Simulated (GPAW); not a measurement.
Entries from a set of simulations; values are calculated unless marked as measured.

```xyz
4
Lattice="2.912 0.000 0.000 -1.456 2.522 0.000 0.000 0.000 22.018" Properties=species:S:1:pos:R:3 subject="Cl-CC-Cl chair monolayer in an electric field" method="GPAW, PAW setups; slab in vacuum (and 2 further levels or steps)" program="GPAW 26.7.0" settings_of_one_run="mode pw, cutoff 500 eV, PBE, k mesh (12, 12), fermi-dirac smearing, smearing width 0.05 eV, nbands 160, dipole on, probe 6.8 Å, vac 9 Å" cost="9 runs, 7.7 min in all on 1 thread of Intel Xeon 6975P-C (Granite Rapids), shared host (the runs of this entry)" notes="The layer’s cell and atoms come from the relaxation; spin-orbit coupling and temperature are left out." work_function_both_faces_fermi_level_placed_in_the_gap_by_the_smearing="3.17 eV" ionisation_energy_from_the_upper_face_highest_filled_level_on_the_mesh="3.95 eV" electron_affinity_from_the_upper_face_lowest_empty_kohn_sham_level_on_the_mesh="2.44 eV" dipole_along_the_normal="1.5e-4 e Å" induced_dipole_per_field="0.222 e Å per V/Å" out_of_plane_polarisability_per_area_alpha_eps_0_a="5.46 Å"
Cl    1.456    0.841    9.000
C     1.456    0.841   10.755
C     0.000    1.681   11.263
Cl    0.000    1.681   13.018
```

[Logs are printed without paths, hosts, clocks, repeated set-up lines and the standing remarks that a program may print on its own settings, such as how far it seeks lower states.]

[Hosts, paths, dates, database ids (printed as entryN), source tags and the programs' standing remarks are cut or masked in the printed files.]
